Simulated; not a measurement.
Computed results, one entry a study.

## Simulated STM of W(110)-(2x1)-Pb surface alloy

The cell holds 8 atoms: 7 W and 1 Pb. Cell: a = 5.473 Å, b = 2.737 Å, c = 24.003 Å, α = 90.0°, β = 90.0°, γ = 70.5°. Vacuum lies along c.

* method: plane-wave DFT, PBE-D3(BJ), built-in PAW; Tersoff-Hamann images (and 4 further levels or steps)
* program: unnamed code
* settings of one run: cutoff 420 eV, 12×24×1 k-mesh, Fermi-Dirac occupations, smearing width 0.05 eV, surface W(110)-(2x1)-Pb surface alloy, biases (-0.2, -0.7, -1.5, 0.2, 0.7, 1.5) V, heights (3, 4.5) Å, PAW set soft 2
* cost: 6 runs, 6.5 min in all on 4 threads of AMD EPYC 9R14 (Zen 4), shared host (the runs of this entry)
* notes: The program’s warnings: xc potential rough in thin density. The in-plane cell was held at the value typed in, not relaxed. Spin-orbit coupling is left out, which matters for the bands of elements this heavy.
* work function: 3.70 eV
* filled states, sample bias -0.2 V, setpoint the mean density at 3 Å: corrugation 0.062 Å, highest over W
* filled states, sample bias -0.2 V, setpoint the mean density at 4.5 Å: corrugation 0.088 Å, highest over W
* filled states, sample bias -0.7 V, setpoint the mean density at 3 Å: corrugation 0.12 Å, highest over W
* filled states, sample bias -0.7 V, setpoint the mean density at 4.5 Å: corrugation 0.19 Å, highest over W
* filled states, sample bias -1.5 V, setpoint the mean density at 3 Å: corrugation 0.082 Å, highest over Pb
* filled states, sample bias -1.5 V, setpoint the mean density at 4.5 Å: corrugation 0.11 Å, highest over W
* empty states, sample bias +0.2 V, setpoint the mean density at 3 Å: corrugation 0.24 Å, highest over Pb
* empty states, sample bias +0.2 V, setpoint the mean density at 4.5 Å: corrugation 0.095 Å, highest over Pb
* empty states, sample bias +0.7 V, setpoint the mean density at 3 Å: corrugation 0.44 Å, highest over Pb
* empty states, sample bias +0.7 V, setpoint the mean density at 4.5 Å: corrugation 0.31 Å, highest over Pb
* empty states, sample bias +1.5 V, setpoint the mean density at 3 Å: corrugation 0.43 Å, highest over Pb
* empty states, sample bias +1.5 V, setpoint the mean density at 4.5 Å: corrugation 0.27 Å, highest over Pb

The bright spots lie over W or, by bias and height, over Pb in the filled states and over Pb in the empty states, with corrugations from 0.062 to 0.44 Å. Between 3 and 5 Å the density falls as exp(−2κz) with κ from 0.92 to 1.13 Å⁻¹, so the current drops by a factor of 6.3 to 9.6 per ångström.

[Hosts, paths, dates, database ids (printed as entryN), source tags and the programs' standing remarks are cut or masked in the printed files.]
